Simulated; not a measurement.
# Decaying states in the gap of YCuSeS

Aim: relax a made-up compound, YCuSeS, and see how good a tunnel barrier it would be. It is built by putting S for part of the Se in the YCuSe2 structure of space group P3m1, with the volume rescaled by atomic radii. The parent structure comes from the Materials Project.

Calculated with an electronic-structure code; r2SCAN DFT, plane waves, PAW files, in the first sound run; inputs show where later runs differ.

The structure was built from a prototype and need not be the compound's stable phase.

**1. The starting structure**

Symmetry: P3m1, No. 156, trigonal system. The conventional cell has a = 4.023 Å, b = 4.023 Å, c = 6.310 Å, α = 90.00°, β = 90.00°, γ = 120.00°. Nearest to Y lie 3 Se at 2.76 Å and 3 S at 2.89 Å. Nearest to Cu lie 1 Se at 2.39 Å and 3 S at 2.43 Å. Nearest to S lie 3 Cu at 2.43 Å and 3 Y at 2.89 Å. Nearest to Se lie 1 Cu at 2.39 Å and 3 Y at 2.76 Å. It derives from YCuSe2. S for part of the Se in the YCuSe2 structure of space group P3m1. Farther neighbours and most contacts between anions are not listed.

As a file:

```cif
data_structure
_symmetry_space_group_name_H-M 'P 1'
_symmetry_Int_Tables_number 1
_cell_length_a 4.0225
_cell_length_b 4.0225
_cell_length_c 6.3096
_cell_angle_alpha 90.000
_cell_angle_beta 90.000
_cell_angle_gamma 120.000
_cell_volume 88.42
loop_
_atom_site_label
_atom_site_type_symbol
_atom_site_fract_x
_atom_site_fract_y
_atom_site_fract_z
_atom_site_occupancy
Y1 Y 0.00000 0.00000 0.48841 1
Cu2 Cu 0.66667 0.33333 0.87303 1
S3 S 0.33333 0.66667 0.76088 1
Se4 Se 0.66667 0.33333 0.25169 1
```

**2. Relaxing the new crystal**

The substituted atoms don't fit the parent's cell, so cell and atoms relax together. A small smearing keeps the run stable in case the gap closes on the way.

Contents of input.yaml:

```yaml
crystal:
  lattice:
    - [4.0225210025, 0.0, 0.0]
    - [-2.0112605012, 3.4836053754, 0.0]
    - [0.0, 0.0, 6.3095956665]
  atoms:
    - { symbol: "Y", position: [0.0, 0.0, 0.4884122] }
    - { symbol: Cu, position: [0.6666666667, 0.3333333333, 0.87302622] }
    - { symbol: S, position: [0.3333333333, 0.6666666667, 0.76087632] }
    - { symbol: Se, position: [0.6666666667, 0.3333333333, 0.25168726] }
kpoints:
  mp_grid: { grid: [6, 6, 4] }
scf:
  occupations: { method: gaussian, width: 0.03 }
hamiltonian:
  xc: r2scan
output:
  forces: true
  stress: true
relax:
  f_tol: 0.02
  max_steps: 60
  cell: {}
```

Launch:

```console
$ dft run input.yaml --threads 2 --pin off --max-ram 4096MiB --backend cpu --events-out ev --progress --plain --runs-dir out
```

Numbers of over 12 decimals in the logs are rounded to 6 here.

Output:

```text
Engine: dft, aarch64-unknown-linux-gnu
Pseudopotentials: kind: paw
Pseudopotential: Y, paw, valence charge 11, recommended cutoff 500 eV (meta_gga), Y.paw
Pseudopotential: Cu, paw, valence charge 19, recommended cutoff 500 eV (meta_gga), Cu.paw
Pseudopotential: S, paw, valence charge 6, recommended cutoff 500 eV (meta_gga), S.paw
Pseudopotential: Se, paw, valence charge 16, recommended cutoff 500 eV (meta_gga), Se.paw
Functional definition: r2SCAN
  parameter k0 = 0.174
  parameter k1 = 0.065
  parameter a1 = 4.9479
  exchange = r2scan_x(k0 = k0, k1 = k1, a1 = a1)
  correlation = r2scan_c
Crystal: 4 atoms, lattice volume = 88.416 Å³
Basis set: ecut = 500 eV, 2273 PW (Γ), exchange–correlation on 120×120×192 points (64 copies of the dense FFT grid, shifted against one another)
Bands: 32, of which v1, the nominal top of the filled ones, is band 26 counted from 1 (25 counted from 0)
Symmetry: 6 space group operations
Space group: P3m1 (ITA 156), of the structure as read, at distance tolerance 4.5e-5 Å
k-points: 24 of 144 (time reversal used)
Non-local potential: Y, projectors of the file, l = 0: 3, l = 1: 2, l = 2: 2, l = 3: 1
Non-local potential: Cu, projectors of the file, l = 0: 3, l = 1: 2, l = 2: 3, l = 3: 1
Non-local potential: S, projectors of the file, l = 0: 2, l = 1: 2, l = 2: 2
Non-local potential: Se, projectors of the file, l = 0: 2, l = 1: 2, l = 2: 3, l = 3: 1
PAW form: soft (Blöchl's): semilocal exchange-correlation on the pseudo side does not see the compensation charge
PAW frozen core: Y, regenerated for the run's functional (the file was generated under x = pbe(κ = 0.804, μ = 0.219515), c = pbe(β = 0.066725))
PAW frozen core: Cu, regenerated for the run's functional (the file was generated under x = pbe(κ = 0.804, μ = 0.219515), c = pbe(β = 0.066725))
PAW frozen core: S, regenerated for the run's functional (the file was generated under x = pbe(κ = 0.804, μ = 0.219515), c = pbe(β = 0.066725))
PAW frozen core: Se, regenerated for the run's functional (the file was generated under x = pbe(κ = 0.804, μ = 0.219515), c = pbe(β = 0.066725))
PAW one-centre angular grid: Y, 590 points (default); XC on 160 Gauss nodes
PAW one-centre angular grid: Cu, 590 points (default); XC on 160 Gauss nodes
PAW one-centre angular grid: S, 302 points (default); XC on 160 Gauss nodes
PAW one-centre angular grid: Se, 590 points (default); XC on 160 Gauss nodes
Initial density: superposition of atomic densities (neutral atoms: chi_scale 0, normalization atom), corrected by the library's trained network
Initial wavefunctions: pseudopotential atomic-orbital guess
Functional: x = r2scan, c = r2scan; τ floored in thin density (d = 2e-4 eV/Å³)
SCF iter   1: F=—  HF=-16880.822919 eV  |F-HF|=—  |Δ(HF+E_count)|=         —  Δρ=2.15e-2  dr2=3.25e-1  dr2_τ=1.77e-2  ethr=1.77e-3  ⟨swp⟩=6.2  Hψ=3019  notcnv=0
preconditioner: auto → Resta (q_TF=auto, 2.497 Å⁻¹)  ε∞=6.7  [insulator: Δε(μ)=1.787 eV  Ē_g=8.433 eV  σ=0.030 eV  W_gap=1.00  n_scr=22 (ndim 8)  ℏωp=20.1 eV  f_vac=0.054  D(μ)=0.00/eV (n_scr^D=0)  ε∞_Penn≈6.7]
SCF iter   2: F=—  HF=-16880.856397 eV  |F-HF|=—  |Δ(HF+E_count)|=   3.35e-2  Δρ=1.62e-2  dr2=1.37e-1  dr2_τ=2.50e-3  ethr=6.24e-4  ⟨swp⟩=2.0  Hψ=1666  notcnv=0  defer=40
SCF iter   3: F=—  HF=-16880.818750 eV  |F-HF|=—  |Δ(HF+E_count)|=   3.76e-2  Δρ=5.68e-3  dr2=2.96e-2  dr2_τ=1.81e-4  ethr=2.64e-4  ⟨swp⟩=2.0  Hψ=1433  notcnv=0  defer=16
automatic band count: iteration 3 solves 31 bands in place of 32: the levels show a gap, and the empty bands left out lie too high to hold charge; the band table lists the bands solved (type scf.n_extra_bands for more)
SCF iter   4: F=—  HF=-16880.814319 eV  |F-HF|=—  |Δ(HF+E_count)|=   4.43e-3  Δρ=9.33e-4  dr2=6.05e-4  dr2_τ=5.24e-5  ethr=5.68e-5  ⟨swp⟩=2.0  Hψ=1037  notcnv=0  defer=24
SCF iter   5: F=—  HF=-16880.814551 eV  |F-HF|=—  |Δ(HF+E_count)|=   2.32e-4  Δρ=6.51e-4  dr2=2.74e-4  dr2_τ=6.91e-6  ethr=1.16e-6  ⟨swp⟩=2.0  Hψ=1008  notcnv=0
automatic band count: iteration 5 solves 30 bands in place of 31: the levels show a gap, and the empty bands left out lie too high to hold charge; the band table lists the bands solved (type scf.n_extra_bands for more)
SCF iter   6: F=—  HF=-16880.814620 eV  |F-HF|=—  |Δ(HF+E_count)|=   6.87e-5  Δρ=1.69e-4  dr2=3.33e-5  dr2_τ=3.01e-7  ethr=5.27e-7  ⟨swp⟩=2.0  Hψ=977  notcnv=0
SCF iter   7: F=—  HF=-16880.814609 eV  |F-HF|=—  |Δ(HF+E_count)|=   1.10e-5  Δρ=6.25e-5  dr2=2.98e-6  dr2_τ=3.07e-8  ethr=6.41e-8  ⟨swp⟩=2.0  Hψ=943  notcnv=0
SCF iter   8: F=—  HF=-16880.814609 eV  |F-HF|=—  |Δ(HF+E_count)|=   5.76e-7  Δρ=1.42e-5  dr2=3.89e-7  dr2_τ=1.37e-8  ethr=5.73e-9  ⟨swp⟩=2.7  Hψ=1044  notcnv=0
SCF iter   9: F=-16880.814609 eV  HF=-16880.814609 eV  |F-HF|=3.06e-8  |Δ(HF+E_count)|=   3.20e-8  Δρ=8.92e-6  dr2=6.86e-8  dr2_τ=9.18e-10  ethr=1.92e-10  ⟨swp⟩=4.9  Hψ=2664  notcnv=0
SCF 1 converged in 9 iterations: F = -16880.814609 eV  dr2 = 6.86e-8
  greatest PAW one-centre occupation: 1.000 electrons in one spin orbital (limit 2), on the Cu atom at site 1 (counted from 0), in its partial waves of l = 0
relax step   1: F+E_penalty+E_count = -16880.81460921 eV  Δ(F+E_penalty+E_count) = +0.000e0 eV  max|allowed force component| = 8.401e-1 eV/Å  Δτ_max = 0.0000 Å  P = -1.527 GPa  Ω = 88.416 Å³  (9 SCF iters, dr2 threshold 1.00e-7 eV, accepted)
Crystal: 4 atoms, lattice volume = 85.484 Å³
Basis set: ecut = 500 eV, 2177 PW (Γ), exchange–correlation on 120×120×192 points (64 copies of the dense FFT grid, shifted against one another)
Initial density: handed on by an earlier stage of this run
Initial wavefunctions: those handed on with the density
iter 1 solved again at ethr=8.65e-4 eV; its pass at ethr=3.10e-3 eV (dr2=4.50e-1 eV) is discarded
SCF iter   1: F=—  HF=-16880.405735 eV  |F-HF|=—  |Δ(HF+E_count)|=         —  Δρ=2.03e-2  dr2=4.58e-1  dr2_τ=2.08e0  ethr=8.65e-4  ⟨swp⟩=1.0  Hψ=3816  notcnv=0
automatic band count: iteration 1 solves 30 bands in place of 32: the levels show a gap, and the empty bands left out lie too high to hold charge; the band table lists the bands solved (type scf.n_extra_bands for more)
preconditioner: auto → Resta (q_TF=auto, 2.511 Å⁻¹)  ε∞=8.4  [insulator: Δε(μ)=1.234 eV  Ē_g=7.503 eV  σ=0.030 eV  W_gap=1.00  n_scr=22 (ndim 8)  ℏωp=20.5 eV  f_vac=0.060  D(μ)=0.00/eV (n_scr^D=0)  ε∞_Penn≈8.4]
SCF iter   2: F=—  HF=-16880.757034 eV  |F-HF|=—  |Δ(HF+E_count)|=   3.51e-1  Δρ=1.88e-2  dr2=1.63e-1  dr2_τ=5.03e-3  ethr=8.65e-4  ⟨swp⟩=3.0  Hψ=1525  notcnv=0
[...]
SCF iter   4: F=—  HF=-16880.871805 eV  |F-HF|=—  |Δ(HF+E_count)|=   1.71e-3  Δρ=1.61e-3  dr2=2.62e-3  dr2_τ=1.08e-4  ethr=3.14e-5  ⟨swp⟩=2.0  Hψ=946  notcnv=0
SCF iter   5: F=—  HF=-16880.871824 eV  |F-HF|=—  |Δ(HF+E_count)|=   1.90e-5  Δρ=6.11e-4  dr2=3.15e-4  dr2_τ=8.51e-6  ethr=5.04e-6  ⟨swp⟩=2.2  Hψ=976  notcnv=0
SCF iter   6: F=—  HF=-16880.871887 eV  |F-HF|=—  |Δ(HF+E_count)|=   6.31e-5  Δρ=1.11e-4  dr2=1.98e-5  dr2_τ=6.55e-7  ethr=6.06e-7  ⟨swp⟩=2.0  Hψ=1083  notcnv=0
SCF iter   7: F=—  HF=-16880.871893 eV  |F-HF|=—  |Δ(HF+E_count)|=   5.21e-6  Δρ=1.14e-4  dr2=1.08e-5  dr2_τ=1.04e-7  ethr=3.81e-8  ⟨swp⟩=2.0  Hψ=1247  notcnv=0
SCF iter   8: F=—  HF=-16880.871896 eV  |F-HF|=—  |Δ(HF+E_count)|=   2.91e-6  Δρ=2.63e-5  dr2=1.05e-6  dr2_τ=8.00e-8  ethr=2.08e-8  ⟨swp⟩=2.0  Hψ=1248  notcnv=0
SCF iter   9: F=—  HF=-16880.871896 eV  |F-HF|=—  |Δ(HF+E_count)|=   3.63e-7  Δρ=1.31e-5  dr2=1.36e-7  dr2_τ=2.20e-9  ethr=2.02e-9  ⟨swp⟩=2.0  Hψ=1256  notcnv=0
SCF iter  10: F=—  HF=-16880.871896 eV  |F-HF|=—  |Δ(HF+E_count)|=   3.00e-8  Δρ=2.81e-6  dr2=8.91e-9  dr2_τ=4.21e-10  ethr=2.62e-10  ⟨swp⟩=2.0  Hψ=974  notcnv=0
SCF iter  11: F=—  HF=-16880.871896 eV  |F-HF|=—  |Δ(HF+E_count)|=   1.01e-9  Δρ=8.86e-7  dr2=7.53e-10  dr2_τ=2.02e-11  ethr=1.71e-11  ⟨swp⟩=2.0  Hψ=1084  notcnv=0
SCF iter  12: F=—  HF=-16880.871896 eV  |F-HF|=—  |Δ(HF+E_count)|=  2.00e-10  Δρ=2.40e-7  dr2=5.42e-11  dr2_τ=2.95e-12  ethr=1.45e-12  ⟨swp⟩=2.0  Hψ=1042  notcnv=0
SCF iter  13: F=-16880.871896 eV  HF=-16880.871896 eV  |F-HF|=1.46e-11  |Δ(HF+E_count)|=  1.46e-11  Δρ=1.55e-7  dr2=1.43e-11  dr2_τ=2.54e-13  ethr=1.00e-12  ⟨swp⟩=4.0  Hψ=2456  notcnv=0
SCF 3 converged in 13 iterations: F = -16880.871896 eV  dr2 = 1.43e-11
relax step   3: F+E_penalty+E_count = -16880.87189600 eV  Δ(F+E_penalty+E_count) = -5.729e-2 eV  max|allowed force component| = 1.579e-1 eV/Å  Δτ_max = 0.0621 Å  P = -0.729 GPa  Ω = 86.845 Å³  energy of the carried Pulay correction = +3.759e-4 eV  (13 SCF iters, accepted)
[...]
relax step   4: F+E_penalty+E_count = -16880.87644189 eV  Δ(F+E_penalty+E_count) = -4.546e-3 eV  max|allowed force component| = 8.789e-2 eV/Å  Δτ_max = 0.0094 Å  P = -0.012 GPa  Ω = 85.920 Å³  energy of the carried Pulay correction = +6.004e-4 eV  (8 SCF iters, dr2 threshold 4.00e-7 eV, accepted)
[...]
relax step   5: F+E_penalty+E_count = -16880.87728233 eV  Δ(F+E_penalty+E_count) = -8.404e-4 eV  max|allowed force component| = 3.148e-2 eV/Å  Δτ_max = 0.0172 Å  P = -0.180 GPa  Ω = 86.048 Å³  energy of the carried Pulay correction = +5.692e-4 eV  (7 SCF iters, dr2 threshold 4.00e-7 eV, accepted)
[...]
relax step   6: F+E_penalty+E_count = -16880.87760396 eV  Δ(F+E_penalty+E_count) = -3.216e-4 eV  max|allowed force component| = 1.625e-2 eV/Å  Δτ_max = 0.0024 Å  P = +0.013 GPa  Ω = 85.809 Å³  energy of the carried Pulay correction = +6.276e-4 eV  (6 SCF iters, dr2 threshold 4.00e-7 eV, accepted)
[...]
relax step   7: F+E_penalty+E_count = -16880.87767165 eV  Δ(F+E_penalty+E_count) = -6.770e-5 eV  max|allowed force component| = 3.418e-3 eV/Å  Δτ_max = 0.0031 Å  P = +0.006 GPa  Ω = 85.849 Å³  energy of the carried Pulay correction = +6.176e-4 eV  (6 SCF iters, dr2 threshold 2.86e-8 eV, accepted)
Initial wavefunctions: pseudopotential atomic-orbital guess (no wavefunctions were taken with the density)
iter 1 solved again at ethr=2.19e-7 eV; its pass at ethr=3.10e-3 eV (dr2=1.14e-4 eV) is discarded
SCF iter   1: F=—  HF=-16880.877089 eV  |F-HF|=—  |Δ(HF+E_count)|=         —  Δρ=5.21e-5  dr2=3.36e-7  dr2_τ=1.49e-6  ethr=2.19e-7  ⟨swp⟩=3.4  Hψ=5050  notcnv=0
preconditioner: auto → Resta (q_TF=auto, 2.510 Å⁻¹)  ε∞=6.9  [insulator: Δε(μ)=1.412 eV  Ē_g=8.382 eV  σ=0.030 eV  W_gap=1.00  n_scr=22 (ndim 8)  ℏωp=20.4 eV  f_vac=0.052  D(μ)=0.00/eV (n_scr^D=0)  ε∞_Penn≈6.9]
SCF iter   2: F=—  HF=-16880.877094 eV  |F-HF|=—  |Δ(HF+E_count)|=   4.31e-6  Δρ=4.61e-5  dr2=8.31e-7  dr2_τ=1.22e-7  ethr=6.46e-10  ⟨swp⟩=2.1  Hψ=1394  notcnv=0
SCF iter   3: F=—  HF=-16880.877094 eV  |F-HF|=—  |Δ(HF+E_count)|=   4.68e-7  Δρ=3.00e-5  dr2=4.37e-7  dr2_τ=2.19e-8  ethr=6.46e-10  ⟨swp⟩=2.0  Hψ=1392  notcnv=0
SCF iter   4: F=—  HF=-16880.877094 eV  |F-HF|=—  |Δ(HF+E_count)|=   8.60e-8  Δρ=3.27e-6  dr2=5.40e-9  dr2_τ=1.89e-10  ethr=6.46e-10  ⟨swp⟩=2.0  Hψ=1368  notcnv=0
SCF iter   5: F=—  HF=-16880.877094 eV  |F-HF|=—  |Δ(HF+E_count)|=   5.86e-9  Δρ=1.90e-6  dr2=1.81e-9  dr2_τ=1.45e-10  ethr=1.04e-11  ⟨swp⟩=2.0  Hψ=1392  notcnv=0
SCF iter   6: F=—  HF=-16880.877094 eV  |F-HF|=—  |Δ(HF+E_count)|=  5.53e-10  Δρ=2.98e-7  dr2=6.48e-11  dr2_τ=3.29e-12  ethr=3.48e-12  ⟨swp⟩=2.0  Hψ=1031  notcnv=0
SCF iter   7: F=-16880.877094 eV  HF=-16880.877094 eV  |F-HF|=1.46e-11  |Δ(HF+E_count)|=  3.27e-11  Δρ=1.08e-7  dr2=1.18e-11  dr2_τ=2.07e-13  ethr=1.00e-12  ⟨swp⟩=4.0  Hψ=2662  notcnv=0
SCF 8 converged in 7 iterations: F = -16880.877094 eV  dr2 = 1.18e-11
relax step   8: F+E_penalty+E_count = -16880.87709399 eV  Δ(F+E_penalty+E_count) = +5.777e-4 eV  max|allowed force component| = 3.483e-3 eV/Å  Δτ_max = 0.0000 Å  P = +0.001 GPa  Ω = 85.849 Å³  stress off target by 3.37e-3 GPa  SCF on the basis re-selected at this cell (its energy is not comparable with the rows above)  (7 SCF iters)
basis re-selected at this cell: Δ(F+E_penalty+E_count) = +5.777e-4 eV, ΔP = -0.005 GPa vs the last step (what re-selecting the basis moved, of the pressure what is left beyond the Pulay correction that the steps carried, after the strain that the cell walked since its last selection, with what the two solves' SCF thresholds leave and, on support functions, any second-order correction that the steps lacked; it is no m [...]
SCF converged after 7 iterations
Free energy (F): -16880.877094 eV
Harris-Foulkes:  -16880.877094 eV  (|F-HF|=1.46e-11)
Internal energy: -16880.877094 eV  (E = F + TS)
E sigma→0 (E₀):  -16880.877094 eV
Fermi energy:    9.952793 eV
--- Per-component energies (eV) ---
  E_band       = -994.033033
  E_kinetic    = 833.063551
  E_local      = -8857.584022  (includes V_loc(G=0)·N_el)
  E_nonlocal   = -113.475812
  E_hartree    = 4007.763504
  E_xc         = -443.258042
  E_vxc        = -548.068045  (∫ρ·V_xc dr)
  E_paw        = -7062.287686  (= ΣΔE_a)
  E_vpaw       = -353.693611  (= ΣTr[D̂ρ^β])
  E_aug_tail   = -0.000055  (compensation charges beyond the density's cutoff)
  E_vtau       = 30.197638  (kinetic-family band-sum trace: ∫τ·v_τ [+ j·A + Jᵃ·Aᵃ] dr)
  E_ewald      = -5242.768934
  E_core_change = -2.329598  (= ΣΔE_core)
  E_smearing   = -0.000000  (= −TS)
  E_closure    = -0.000000  (closes the sum)
  Σ components = -16880.877094   (vs F -16880.877094, Δ=0.00e0)
--- Forces (eV/Å), atoms counted from 1 ---
  atom   1  Y      0.00000000     0.00000000     0.00001656
  atom   2  Cu     0.00000000     0.00000000     0.00131695
  atom   3  S      0.00000000     0.00000000     0.00214320
  atom   4  Se     0.00000000    -0.00000000    -0.00348468
  max |Σ_I F_I| component: 7.98e-6 eV/Å
--- Stress (GPa, compression-positive) ---
       -0.000922       0.000000       0.000000
        0.000000      -0.000922       0.000000
        0.000000       0.000000       0.003366
  P = ⅓ Tr σ = 0.0005 GPa (0.005 kbar)
--- Relaxed structure (7 steps of the walk, 6 accepted, 1 SCFs on fresh bases) ---
  F+E_penalty+E_count = -16880.87709399 eV   max|allowed force component| = 3.483e-3 eV/Å   (the final SCF, on the basis selected at the relaxed cell)
  cell:  # Å, volume = 85.8494 Å³
    - [3.955585, -2.8387176631607996e-11, -6.458680770398281e-18]
    - [-1.977793, 3.425637, 1.6146701926029147e-18]
    - [-1.0130876675372117e-17, -2.92453218774168e-18, 6.335563]
  atoms:
    - { symbol: Y, position: [1.9945806872411346e-17, -9.177613620938996e-17, 0.499489] }
    - { symbol: Cu, position: [0.666667, 0.333333, 0.866539] }
    - { symbol: S, position: [0.333333, 0.666667, 0.759403] }
    - { symbol: Se, position: [0.666667, 0.333333, 0.248571] }
```

The job ended after 53 s (2 threads of Arm Neoverse V2, shared host; peak memory 0.57 GiB; 1.7 min of CPU time).

The steps of the relaxation:

```tsv
step	energy less that of the first step (eV)	largest force component (eV/Å)	pressure (GPa)	volume (Å³)
1	0.0000	0.8401	-1.53	88.42
2	0.0965	1.8260	0.59	85.48
3	-0.0573	0.1579	-0.73	86.84
4	-0.0618	0.0879	-0.01	85.92
5	-0.0627	0.0315	-0.18	86.05
6	-0.0630	0.0163	0.01	85.81
7	-0.0631	0.0034	0.01	85.85
8*	-0.0625	0.0035	0.00	85.85
```

Relaxation steps marked * repeat the geometry before them on a plane-wave basis chosen anew for their cell, so energy and pressure can jump there. Relaxation step 2 was tried and not accepted.

Forces are held to the 6 operations that the run works with; a distortion that breaks them can't arise in this run.

```tsv
conventional cell, symmetrised	before	after	change
a (Å)	4.023	3.956	-1.7 %
b (Å)	4.023	3.956	-1.7 %
c (Å)	6.310	6.336	+0.4 %
volume (Å³/atom)	22.10	21.46	-2.9 %
```

The atoms that moved most (Å, as changes of fractional coordinates times the final cell):

```tsv
atom	dx	dy	dz	length
Y1	0.000	0.000	0.070	0.070
Cu2	0.000	0.000	-0.041	0.041
Se4	0.000	0.000	-0.020	0.020
S3	0.000	0.000	-0.009	0.009
```

The relaxed structure:

```cif
data_structure
_symmetry_space_group_name_H-M 'P 1'
_symmetry_Int_Tables_number 1
_cell_length_a 3.9556
_cell_length_b 3.9556
_cell_length_c 6.3356
_cell_angle_alpha 90.000
_cell_angle_beta 90.000
_cell_angle_gamma 120.000
_cell_volume 85.85
loop_
_atom_site_label
_atom_site_type_symbol
_atom_site_fract_x
_atom_site_fract_y
_atom_site_fract_z
_atom_site_occupancy
Y1 Y 0.00000 0.00000 0.49949 1
Cu2 Cu 0.66667 0.33333 0.86654 1
S3 S 0.33333 0.66667 0.75940 1
Se4 Se 0.66667 0.33333 0.24857 1
```

This step gave:

| Property | Result |
| --- | --- |
| free energy | -16880.8771 eV |
| Fermi energy | 9.953 eV |
| pressure | 5.07e-4 GPa |

The largest force component on a free atom ends at 0.0035 eV/Å.

[end of part 1 of 3]

[Logs are printed without paths, hosts, clocks, repeated set-up lines and the standing remarks that a program may print on its own settings, such as how far it seeks lower states.]

[Hosts, paths, dates, database ids (printed as entryN), source tags and the programs' standing remarks are cut or masked in the printed files.]
